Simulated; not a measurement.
Computed results, one entry a study.

```json
{"subject": "Ti2NOS MXene monolayer in a perpendicular field", "lattice_ang": [[3.0527, 0.0, 0.0], [-1.5264, 2.6437, 0.0], [0.0, 0.0, 22.9323]], "atoms": [["S", 0.3333, 0.6667, 0.3925], ["Ti", 0.6667, 0.3333, 0.4613], ["N", 0.0, 0.0, 0.5136], ["Ti", 0.3333, 0.6667, 0.5677], ["O", 0.6667, 0.3333, 0.6075]], "method": "plane-wave DFT, PBE-D3(BJ), built-in PAW (and 1 further level or step)", "program": "unnamed code", "settings_of_one_run": "cutoff 420 eV, 18×18×1 k-mesh, smearing width 0.02585 eV, 1 layers, stack Ti2NOS MXene monolayer", "cost": "4 runs, 6.1 min in all on 2 threads of Intel Xeon at 2.70GHz, shared host (the runs of this entry)", "notes": "The program’s warnings: xc potential rough in thin density. There is no gap over 0.03 eV, with or without the field. The first relaxation ran with spin and lost its moment, and the later runs have none; other magnetic states were not tried. The MXene’s terminations sit over the metal atoms of its far layer; the site over carbon or nitrogen, which some compounds prefer, was not run.", "results": {"gap_without_field": "none", "work_function_upper_face": "5.65 eV", "step_between_the_vacuum_levels": "0.0421 eV", "equivalent_conductor_thickness_atoms_held": "6.45 Å"}}
```

[Logs are printed without paths, hosts, clocks, repeated set-up lines and the standing remarks that a program may print on its own settings, such as how far it seeks lower states.]

[Hosts, paths, dates, database ids (printed as entryN), source tags and the programs' standing remarks are cut or masked in the printed files.]

[Maps of the electrostatic potential energy from the program leave out the sawtooth potential of an applied field or a dipole correction, so their vacuum need not be flat; planar profiles and work functions include it.]
